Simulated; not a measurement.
## 60-degree dislocation dipole in a C-Si solid solution (shuffle set) (144 atoms): a reference run and its variants

The cell holds 144 atoms: 112 C and 32 Si. Cell: a = 29.266 Å, b = 13.868 Å, c = 2.816 Å, α = 92.9°, β = 90.0°, γ = 85.0°. It derives from C and Si. Diamond-structure C lattice (a = 3.9826 Å, the value set for the mixture), x, y, z along [11-2], [111], [1-10], 6 x 2 x 1 period; two opposite 60-degree dislocations along z, half a cell apart on one glide plane, laid by the isotropic elastic field summed over images, cell tilted by half the Burgers vector; 32 of 144 C sites given to Si at random (lattice constant by Vegard's rule between C and Si); minimised with a classical potential.

Geometry: as built.

Reference run: Kohn-Sham DFT, PBE, PAW (set soft_2), plane waves, cutoff 420 eV, k-mesh 1×1×5, gaussian smearing of 0.05 eV.

```
r.m.s. force component                           : 1.002 eV/Å
pressure                                         : -2.29 GPa
spacing of highest filled and lowest empty level : 0.0128 eV
SCF cycles                                       : 20
time                                             : 8.8 min on 4 threads of Arm Neoverse N1, shared host
```

Variants, in no order:
A. cutoff 200 eV
B. cutoff 300 eV
C. support functions low

Q: Order the variants from the smallest to the largest r.m.s. change of the forces.

C, B, A.

| variant | Δ force, r.m.s. (meV/Å) | share of r.m.s. force (%) |
| --- | --- | --- |
| C. support functions low | 1.11 | 0.111 |
| B. cutoff 300 eV | 44.1 | 4.40 |
| A. cutoff 200 eV | 411 | 41.0 |

The cell is under 6 Å thick along one periodic direction, so every atom has periodic images of itself close by, which move with it and show among its neighbours and in g(r).

[Logs are printed without paths, hosts, clocks, repeated set-up lines and the standing remarks that a program may print on its own settings, such as how far it seeks lower states.]

[Hosts, paths, dates, database ids (printed as entryN), source tags and the programs' standing remarks are cut or masked in the printed files.]
